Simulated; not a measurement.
```
! title: linear Zn chain under tension and compression
! method: DFT PBE, plane waves, PAW; relaxation of a chain's period (and 1 further level or step)
! program: unnamed code
! settings of one run: cutoff 420 eV, 1×1×36 k-mesh, Fermi-Dirac occupations, smearing width 0.05 eV, collinear spin, starting moments 0.5 μB
! cost: 11 runs, 6.4 min in all on 4 threads of Arm Neoverse V1, shared host (the runs of this entry)
! notes: Values taken over the cell’s volume include its vacuum. The program’s warnings: seeded moment not kept. No search over magnetic orders was made; another may lie lower. For the perfect chain only parallel moments were started; its antiparallel and spiral orders were not tested. The lead’s cell of one atom keeps the chain straight and evenly spaced; a zigzag or dimerised form may lie lower.
! relaxed cell length: 2.569 Å
! conductance at period × 0.88: 1.93 G₀
! conductance at period × 1.0: 0.208 G₀
! conductance at period × 1.13: 1.4e-6 G₀
! conductance at period × 1.3: 2.7e-17 G₀
! absolute moment at period × 0.88: 0.143 μB
! absolute moment at period × 1.0: 0 μB
! absolute moment at period × 1.3: 0 μB
CELL_PARAMETERS angstrom
7.50000 0.00000 0.00000
0.00000 7.50000 0.00000
0.00000 0.00000 2.56867
ATOMIC_POSITIONS crystal
Zn 0.50000 0.50000 0.00000
```

[Logs are printed without paths, hosts, clocks, repeated set-up lines and the standing remarks that a program may print on its own settings, such as how far it seeks lower states.]

[Hosts, paths, dates, database ids (printed as entryN), source tags and the programs' standing remarks are cut or masked in the printed files.]
